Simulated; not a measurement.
Entries from a set of simulations; values are calculated unless marked as measured.

Stack of 1T-VSe2 under blue phosphorene, upper layer turned by 180° in a perpendicular field. The cell holds 5 atoms: 2 Se, 1 V and 2 P. Its edges and angles: a = 3.119 Å, b = 3.119 Å, c = 24.365 Å, α = 90.0°, β = 90.0°, γ = 120.0°. Regions: layer 1: 1T-VSe2, 3 atoms (2 Se and 1 V); layer 2: blue phosphorene, 2 atoms (2 P). Vacuum lies along c. The calculation used plane-wave DFT, RPBE+U-D3(BJ), built-in PAW (and 1 further level or step), with cutoff 420 eV, 18×18×1 k-mesh, smearing width 0.05 eV, collinear spin, 2 layers, stack of 1T-VSe2 under blue phosphorene, upper layer turned by 180°, Hubbard terms V d U_eff 2 eV, starting moments -0.08 0.9 -0.06 -0.01 -0.01 μB in one of its runs. The gap without field is none, the work function, upper face is 4.47 eV and the step between the vacuum levels is -0.217 eV. The equivalent conductor thickness, atoms held is 8.71 Å. It took 9 runs, 63 min in all on 4 threads of Arm Neoverse V2, shared host (the runs of this entry). The induced dipole equals that of a perfect conductor 8.71 Å thick, while the outer atoms lie 6.37 Å apart. The two faces differ: the vacuum level above lies 0.22 eV lower than the one below. The run is spin-polarised, with a total moment of 0.73 μB a cell (absolute 1.14). The program's warnings: filled band counts differ across k points, stability check not made and xc potential rough in thin density. There is no gap over 0.03 eV, with or without the field. Spin-orbit coupling is left out.

```xyz
5
Lattice="3.1192 0.0000 0.0000 -1.5596 2.7013 0.0000 0.0000 0.0000 24.3654" Properties=species:S:1:pos:R:3
Se    1.5596    0.9004    9.0000
V     0.0000    0.0000   10.6141
Se    0.0000    1.8009   12.2089
P     1.5596    0.9004   14.1319
P     0.0000    0.0000   15.3654
```

[Logs are printed without paths, hosts, clocks, repeated set-up lines and the standing remarks that a program may print on its own settings, such as how far it seeks lower states.]

[Hosts, paths, dates, database ids (printed as entryN), source tags and the programs' standing remarks are cut or masked in the printed files.]

[Maps of the electrostatic potential energy from the program leave out the sawtooth potential of an applied field or a dipole correction, so their vacuum need not be flat; planar profiles and work functions include it.]
